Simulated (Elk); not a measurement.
## Mn2Ge: which magnetic order is lowest

A self-consistent run ends on one state, which hangs on the start. Several orders of Mn2Ge are started in Elk and their energies compared.

Main program and level: Elk 11.2.3 (patched build); PBEsol; all-electron APW+lo, Dirac cores, scalar-relativistic bands.

## (1) The starting structure

The structure is hexagonal, space group P6_3/mmc (No. 194). The conventional cell has a = 4.187 Å, b = 4.187 Å, c = 5.106 Å, α = 90.00°, β = 90.00°, γ = 120.00°. Nearest to Mn lie 8 Mn at 2.55 to 2.73 Å and 6 Ge at 2.73 Å. Nearest to Mn lie 5 Ge at 2.42 to 2.55 Å and 6 Mn at 2.73 Å. Nearest to Ge lie 11 Mn at 2.42 to 2.73 Å. Farther neighbours are not listed.

The cell comes from a database of computed structures and need not be the stable phase.

## (2) Order 1, typed as ferro ++++

The parallel start comes first: it fits the smallest cell, keeps the most symmetry and shows whether parallel moments form.

Moments are seeded by fields in the spheres (the last three columns under atoms), set against the wanted direction and reduced each loop.

Contents of elk.in:

```
tasks
  0
  33
  73

xctype
  22

rgkmax
  7.0

nempty
  12

swidth
  0.002

reducebf
  0.5

epsengy
  1e-05

maxscl
  100

lmaxi
  2

spinpol
  .true.

sppath
  './'

avec
  7.91193474197 0.00000000000 0.00000000000
  -3.95596737098 6.85193647968 0.00000000000
  0.00000000000 0.00000000000 9.64910788824

atoms
  2
  'Mn.in'
  4
  0.0000000000 0.0000000000 0.5000000000   0.000000 0.000000 -0.175000
  0.0000000000 0.0000000000 0.0000000000   0.000000 0.000000 -0.175000
  0.6666666700 0.3333333300 0.2500000000   0.000000 0.000000 -0.175000
  0.3333333300 0.6666666700 0.7500000000   0.000000 0.000000 -0.175000
  'Ge.in'
  2
  0.6666666700 0.3333333300 0.7500000000   0.000000 0.000000 0.000000
  0.3333333300 0.6666666700 0.2500000000   0.000000 0.000000 0.000000

ngridk
  8 8 8

plot3d
  0 0 0
  1 0 0
  0 1 0
  0 0 1
  21 21 26
```

On the command line:

```console
OMP_NUM_THREADS=4 elk
```

Numbers of over 12 decimals in the logs are rounded to 6 here.

The log of the run:

```text
Warning(gndstate): core states of species 2 leak from the muffin-tin :   0.7647983943E-03

--- INFO.OUT ---
┌─────────────────────────┐
│ Elk code version 11.2.3 │
└─────────────────────────┘

All units are atomic (Hartree, Bohr, etc.)

┌─────────────────────────────────────────────────┐
│ Ground-state run starting from atomic densities │
└─────────────────────────────────────────────────┘

Lattice vectors :
   7.911934742       0.000000000       0.000000000
  -3.955967371       6.851936480       0.000000000
   0.000000000       0.000000000       9.649107888

Reciprocal lattice vectors :
  0.7941401834      0.4584970487      -0.000000000
   0.000000000      0.9169940973       0.000000000
   0.000000000      -0.000000000      0.6511674841

Unit cell volume      :    523.0981536
Brillouin zone volume :   0.4741943969

Muffin-tin inner radius fraction :   0.1000000000E-01

Nuclei treated as point charges

Species : 1 (Mn)
 parameters loaded from : Mn.in
 name : manganese
 nuclear charge    :   -25.00000000
 electronic charge :    25.00000000
 atomic mass :    100145.9370
 muffin-tin radius :    2.258978804
 number of radial points in muffin-tin :    993
 inner part over the whole radius :   0.9975784067E-02
 number on inner part of muffin-tin    :    699
 approximate nuclear radius :   0.7074591925E-04
 number of mesh points to nuclear radius :    331
 atomic positions (lattice), magnetic fields (Cartesian) :
  1 :   0.50000000  0.00000000  0.00000000    0.00000000  0.00000000 -0.17500000
  2 :   0.50000000  0.00000000  0.50000000    0.00000000  0.00000000 -0.17500000
  3 :   0.16666667  0.33333333 -0.25000000    0.00000000  0.00000000 -0.17500000
  4 :  -0.16666667 -0.33333333  0.25000000    0.00000000  0.00000000 -0.17500000

Species : 2 (Ge)
 parameters loaded from : Ge.in
 name : germanium
 nuclear charge    :   -32.00000000
 electronic charge :    32.00000000
 atomic mass :    132414.6196
 muffin-tin radius :    2.258978804
 number of radial points in muffin-tin :    993
 inner part over the whole radius :   0.9926145050E-02
 number on inner part of muffin-tin    :    701
 approximate nuclear radius :   0.7637961215E-04
 number of mesh points to nuclear radius :    341
 atomic positions (lattice), magnetic fields (Cartesian) :
  1 :   0.16666667  0.33333333  0.25000000    0.00000000  0.00000000  0.00000000
  2 :  -0.16666667 -0.33333333 -0.25000000    0.00000000  0.00000000  0.00000000

Total number of atoms per unit cell :    6
Total muffin-tin volume :    289.7185663
 ratio of muffin-tin to unit cell volume :   0.5538512501

Spin treatment :
 spin-polarised
 global magnetic field (Cartesian) :    0.000000000       0.000000000       0.000000000
 collinear magnetisation in z-direction

Number of Bravais lattice symmetries :   24
Number of crystal symmetries         :   24
Crystal has inversion symmetry
Real symmetric eigensolver will be used

k-point grid :      8     8     8
k-point offset :    0.000000000       0.000000000       0.000000000
k-point set is reduced with full crystal symmetry group
Total number of k-points :       50

Muffin-tin radius times maximum |G+k| :    7.000000000
 using average radius
Maximum |G+k| for APW functions       :    3.098745322
Maximum (1/2)|G+k|²                   :    4.801111285
Maximum |G| for potential and density :    12.00000000
Constant for pseudocharge density :    7
 order of it for each species :   14  14
 order of it for pair densities of each species (exact exchange by exxq0 0: 14) :   10  10
Radial integration step length :    1

G-vector grid sizes :     32    32    40
Number of G-vectors :    15205

Maximum angular momentum used for
 APW functions            :    8
 outer part of muffin-tin :    6
 inner part of muffin-tin :    2

Total nuclear charge    :   -164.0000000
Total core charge       :    76.00000000
Total valence charge    :    88.00000000
Total excess charge     :    0.000000000
Total electronic charge :    164.0000000

Effective Wigner radius, rₛ :   0.9131670729

Number of empty states         :     72
Total number of valence states :    234
Total number of core states    :     76

Third-order local-orbitals added for an l without core states : T
Total number of local-orbitals :    132

Exchange-correlation functional :     22     0     0
 PBEsol, Phys. Rev. Lett. 100, 136406 (2008)
 gradient requirement :    1
 generalised gradient approximation (GGA)

Smearing type :    3
 Fermi-Dirac
Smearing width :   0.2000000000E-02
Effective electronic temperature (K) :    631.5500496

Mixing type :    3
 Broyden mixing, J. Phys. A: Math. Gen. 17, L317 (1984)

Kohn-Sham potential initialised from atomic data

┌──────────────────────────────┐
│ Self-consistent loop started │
└──────────────────────────────┘

┌─────────────────┐
│ Loop number : 1 │
└─────────────────┘

Energies :
 Fermi                       :     0.246873
 sum of occupied eigenvalues :     -5100.7979032671
 electron kinetic            :      8965.0012979542
 core electron kinetic       :      8178.5168341594
 Coulomb                     :     -17430.123177028
 Coulomb potential           :     -13585.863043842
 nuclear-nuclear             :     -1468.0996962271
 electron-nuclear            :     -18387.481817625
 Hartree                     :      2425.4583368243
 Madelung                    :     -10637.191655107
 xc potential                :     -479.47663693686
 xc effective B-field        :    -0.456909
 external B-field            :      0.000000
 exchange                    :     -352.32276805433
 correlation                 :     -8.825220
 electron entropic           :    -0.20168243643981E-02
 total energy                :     -8826.2718838286
 (external B-field energy excluded from total)

Density of states at Fermi energy :    153.5379163
 (states/Hartree/unit cell)

Estimated indirect band gap :   0.2410456330E-03
 from k-point 19 to k-point 35
Estimated direct band gap   :   0.6763741896E-03
 at k-point 19

Charges :
 core                        :    76.00000000
 valence                     :    88.00000000
 interstitial                :    8.758171777
 muffin-tins (core leakage)
  species : 1 (Mn)
   atom 1                    :    23.66208182     ( -0.2211903229E-06)
   atom 2                    :    23.66208182     ( -0.2211903229E-06)
   atom 3                    :    23.78030637     ( -0.2211899250E-06)
   atom 4                    :    23.78030637     ( -0.2211899250E-06)
  species : 2 (Ge)
   atom 1                    :    30.17852592     (  0.8184911245E-03)
   atom 2                    :    30.17852592     (  0.8184911245E-03)
 total in muffin-tins        :    155.2418282
 total calculated charge     :    163.9980477
[...]
┌─────────────────┐
│ Loop number : 2 │
└─────────────────┘

Energies :
 Fermi                       :     0.248032
 sum of occupied eigenvalues :     -5100.7303805607
 electron kinetic            :      8960.7452238069
 core electron kinetic       :      8177.0914872954
 Coulomb                     :     -17430.191347068
 Coulomb potential           :     -13585.880464705
 nuclear-nuclear             :     -1468.0996962271
 electron-nuclear            :     -18387.595032146
 Hartree                     :      2425.5033813049
 Madelung                    :     -10637.251114715
 xc potential                :     -475.20512062918
 xc effective B-field        :    -0.456581
 external B-field            :      0.000000
 exchange                    :     -352.32345477866
 correlation                 :     -8.825251
 electron entropic           :    -0.20211198719418E-02
 total energy                :     -8830.5968499428
 (external B-field energy excluded from total)

Density of states at Fermi energy :    153.8915861
 (states/Hartree/unit cell)

Estimated indirect band gap :   0.2604579387E-03
 from k-point 19 to k-point 35
Estimated direct band gap   :   0.7705393434E-03
 at k-point 19

Charges :
 core                        :    76.00000000
 valence                     :    88.00000000
 interstitial                :    8.760403758
 muffin-tins (core leakage)
  species : 1 (Mn)
   atom 1                    :    23.65918338     ( -0.2211898895E-06)
   atom 2                    :    23.65918338     ( -0.2211898895E-06)
   atom 3                    :    23.77782628     ( -0.2211897829E-06)
   atom 4                    :    23.77782628     ( -0.2211897829E-06)
  species : 2 (Ge)
   atom 1                    :    30.18278847     (  0.8173183544E-03)
   atom 2                    :    30.18278847     (  0.8173183544E-03)
 total in muffin-tins        :    155.2395962
 total calculated charge     :    163.9980507
 total charge                :    164.0000000
 error                       :   0.1949295691E-02

Moments :
 interstitial                :   0.2200203781
 muffin-tins
  species : 1 (Mn)
   atom 1                    :    2.408610091
   atom 2                    :    2.408610091
   atom 3                    :    2.438458370
   atom 4                    :    2.438458370
  species : 2 (Ge)
   atom 1                    :  -0.6905349500E-01
   atom 2                    :  -0.6905349500E-01
 total in muffin-tins        :    9.556029932
 total moment                :    9.776050310

RMS change in Kohn-Sham potential (target) :    4.865933318     (  0.1000000000E-05)
Absolute change in total energy (target)   :    4.324966114     (  0.1000000000E-04)

[... loops 3 to 26 left out ...]

┌──────────────────┐
│ Loop number : 27 │
└──────────────────┘

Energies :
 Fermi                       :     0.357591
 sum of occupied eigenvalues :     -5088.3080063856
 electron kinetic            :      8970.5255811370
 core electron kinetic       :      8179.3762639074
 Coulomb                     :     -17434.505947959
 Coulomb potential           :     -13585.336043096
 nuclear-nuclear             :     -1468.0996962271
 electron-nuclear            :     -18396.626020270
 Hartree                     :      2430.2197685375
 Madelung                    :     -10641.837926411
 xc potential                :     -473.10288926685
 xc effective B-field        :    -0.394655
 external B-field            :      0.000000
 exchange                    :     -352.51574231347
 correlation                 :     -8.829989
 electron entropic           :    -0.20078302631949E-02
 total energy                :     -8825.3281054759
 (external B-field energy excluded from total)

Density of states at Fermi energy :    151.5185196
 (states/Hartree/unit cell)

Estimated indirect band gap :   0.2014906365E-04
 from k-point 38 to k-point 13
Estimated direct band gap   :   0.7600617265E-03
 at k-point 4

Charges :
 core                        :    76.00000000
 valence                     :    88.00000000
 interstitial                :    8.723390287
 muffin-tins (core leakage)
  species : 1 (Mn)
   atom 1                    :    23.58823441     ( -0.2211899464E-06)
   atom 2                    :    23.58823441     ( -0.2211899464E-06)
   atom 3                    :    23.69266204     ( -0.2211901915E-06)
   atom 4                    :    23.69266204     ( -0.2211901915E-06)
  species : 2 (Ge)
   atom 1                    :    30.35740841     (  0.7647983985E-03)
   atom 2                    :    30.35740841     (  0.7647983985E-03)
 total in muffin-tins        :    155.2766097
 total calculated charge     :    163.9981626
 total charge                :    164.0000000
 error                       :   0.1837426997E-02

Moments :
 interstitial                :   0.2610491901
 muffin-tins
  species : 1 (Mn)
   atom 1                    :    2.046186664
   atom 2                    :    2.046186664
   atom 3                    :    2.393139877
   atom 4                    :    2.393139877
  species : 2 (Ge)
   atom 1                    :  -0.8533184611E-01
   atom 2                    :  -0.8533184611E-01
 total in muffin-tins        :    8.707989389
 total moment                :    8.969038579

RMS change in Kohn-Sham potential (target) :   0.3523773987E-07 (  0.1000000000E-05)
Absolute change in total energy (target)   :   0.7715969332E-05 (  0.1000000000E-04)

Convergence targets achieved

┌──────────────────┐
│ Loop number : 28 │
└──────────────────┘

Energies :
 Fermi                       :     0.357591
 sum of occupied eigenvalues :     -5088.3080089166
 electron kinetic            :      8970.5255785494
 core electron kinetic       :      8179.3762631189
 Coulomb                     :     -17434.505947040
 Coulomb potential           :     -13585.336044678
 nuclear-nuclear             :     -1468.0996962271
 electron-nuclear            :     -18396.626016785
 Hartree                     :      2430.2197659723
 Madelung                    :     -10641.837924701
 xc potential                :     -473.10288809851
 xc effective B-field        :    -0.394655
 external B-field            :      0.000000
 exchange                    :     -352.51574184816
 correlation                 :     -8.829989
 electron entropic           :    -0.20078286106954E-02
 total energy                :     -8825.3281067138
 (external B-field energy excluded from total)

Density of states at Fermi energy :    151.5183539
 (states/Hartree/unit cell)

Estimated indirect band gap :   0.2015470695E-04
 from k-point 38 to k-point 13
Estimated direct band gap   :   0.7600093837E-03
 at k-point 4

Charges :
 core                        :    76.00000000
 valence                     :    88.00000000
 interstitial                :    8.723390383
 muffin-tins (core leakage)
  species : 1 (Mn)
   atom 1                    :    23.58823443     ( -0.2211900956E-06)
   atom 2                    :    23.58823443     ( -0.2211900956E-06)
   atom 3                    :    23.69266201     ( -0.2211901400E-06)
   atom 4                    :    23.69266201     ( -0.2211901400E-06)
  species : 2 (Ge)
   atom 1                    :    30.35740838     (  0.7647983943E-03)
   atom 2                    :    30.35740838     (  0.7647983943E-03)
 total in muffin-tins        :    155.2766096
 total calculated charge     :    163.9981626
 total charge                :    164.0000000
 error                       :   0.1837427262E-02

Moments :
 interstitial                :   0.2610491333
 muffin-tins
  species : 1 (Mn)
   atom 1                    :    2.046184023
   atom 2                    :    2.046184023
   atom 3                    :    2.393138859
   atom 4                    :    2.393138859
  species : 2 (Ge)
   atom 1                    :  -0.8533182348E-01
   atom 2                    :  -0.8533182348E-01
 total in muffin-tins        :    8.707982116
 total moment                :    8.969031250

┌──────────────────────────────┐
│ Self-consistent loop stopped │
└──────────────────────────────┘

Warning : core states of species 2 leak from the muffin-tin :   0.7647983943E-03

Wrote STATE.OUT
```

Run time: 12 min. Hardware: 4 threads of Arm Neoverse V1, shared host; peak memory 0.51 GiB; 45 min of CPU time.

Spin moment in the muffin-tin sphere by atom:

| atom | spin moment in the muffin-tin sphere (μB) |
| --- | --- |
| Mn1 | 2.05 |
| Mn2 | 2.05 |
| Mn3 | 2.39 |
| Mn4 | 2.39 |
| Ge5 | -0.09 |
| Ge6 | -0.09 |

This step gave:

* density of states at the Fermi level: 5.568 states/eV/cell
* moment between the spheres: 0.2610 μB
* magnetization: 8.969 μB
* final state: ferromagnetic

After 28 cycles the largest moment stands at 2.39 μB.

(Continued in part 2 of 2.)

[Logs and program files are shortened in this print: banners, set-up blocks, solver, clock and traceback lines can be left out without a mark of their own.]

[Logs are printed without paths, hosts, clocks, repeated set-up lines and the standing remarks that a program may print on its own settings, such as how far it seeks lower states.]

[Hosts, paths, dates, database ids (printed as entryN), source tags and the programs' standing remarks are cut or masked in the printed files.]

[Where a cell is said to come from a database of computed structures, the database is the Materials Project.]
